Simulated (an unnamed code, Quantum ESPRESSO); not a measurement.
# Are band offsets transitive? AlP, GaP and Si

**Set-up.** Quantum ESPRESSO 7.5, LDA with GBRV files. Each pair is a 5 + 5 layer (110) superlattice with atoms on ideal cubic sites at the pair's mean lattice constant; bulk valence tops are placed on the mean potential of each half. An offset X/Y is the valence top of Y less that of X.

```
interface  a (Å)  valence offset (eV)
  AlP/GaP    5.4               +0.527
   GaP/Si   5.38               +0.278
```

**Question.** What is the offset AlP/Si, computed at a = 5.38 Å?

**Worked estimate.** If offsets were properties of the bulk crystals alone, they would add: +0.527 + (+0.278) = +0.805 eV.

**Check.** +0.919 eV; the sum misses by −0.114 eV. The rule holds roughly. The three lattice constants differ by up to 0.4 %, so strain shifts of the valence tops enter the miss along with interface dipoles.

Caveats: No interface relaxation, no spin-orbit coupling, thickness untested.

Wall times in the study that this comes from, which may hold more runs than are used here (LDA), on shared hosts:

| program | run | formula | atoms | k-mesh | cutoff | hardware | runs | wall time |
| --- | --- | --- | --- | --- | --- | --- | --- | --- |
| Quantum ESPRESSO's pw.x | SCF | various | 4 to 20 | 6×8×1 to 6×8×8 | 40 Ry | 4 MPI ranks of Arm Neoverse V1 | 6 | 7.2 s to 11 min each |
| Quantum ESPRESSO's pw.x | bands at fixed density | AlP; GaP; Si | 4 | – | 40 Ry | 4 MPI ranks of Arm Neoverse V1 | 4 | 8.5 to 29 s each |
| Quantum ESPRESSO's average.x | – | various | 4 to 20 | – | – | 1 thread of Arm Neoverse V1 | 6 | 0.47 to 0.55 s each |
| Quantum ESPRESSO's pw.x | SCF | AlP; Si; AlSi2P | 4 to 20 | 6×8×1 to 6×8×8 | 40 Ry | 2 MPI ranks of Intel Xeon Platinum 8375C at 2.90GHz (Ice Lake) | 3 | 10 s to 2.9 min each |
| Quantum ESPRESSO's pw.x | bands at fixed density | AlP; Si | 4 | – | 40 Ry | 2 MPI ranks of Intel Xeon Platinum 8375C at 2.90GHz (Ice Lake) | 2 | 12 to 23 s each |
| Quantum ESPRESSO's average.x | – | AlP; Si; AlSi2P | 4 to 20 | – | – | 1 thread of Intel Xeon Platinum 8375C at 2.90GHz (Ice Lake) | 3 | 0.69 to 0.97 s each |

Each time is that of one step. Some steps read the files of earlier runs, which need not all be listed here.

[Logs are printed without paths, hosts, clocks, repeated set-up lines and the standing remarks that a program may print on its own settings, such as how far it seeks lower states.]
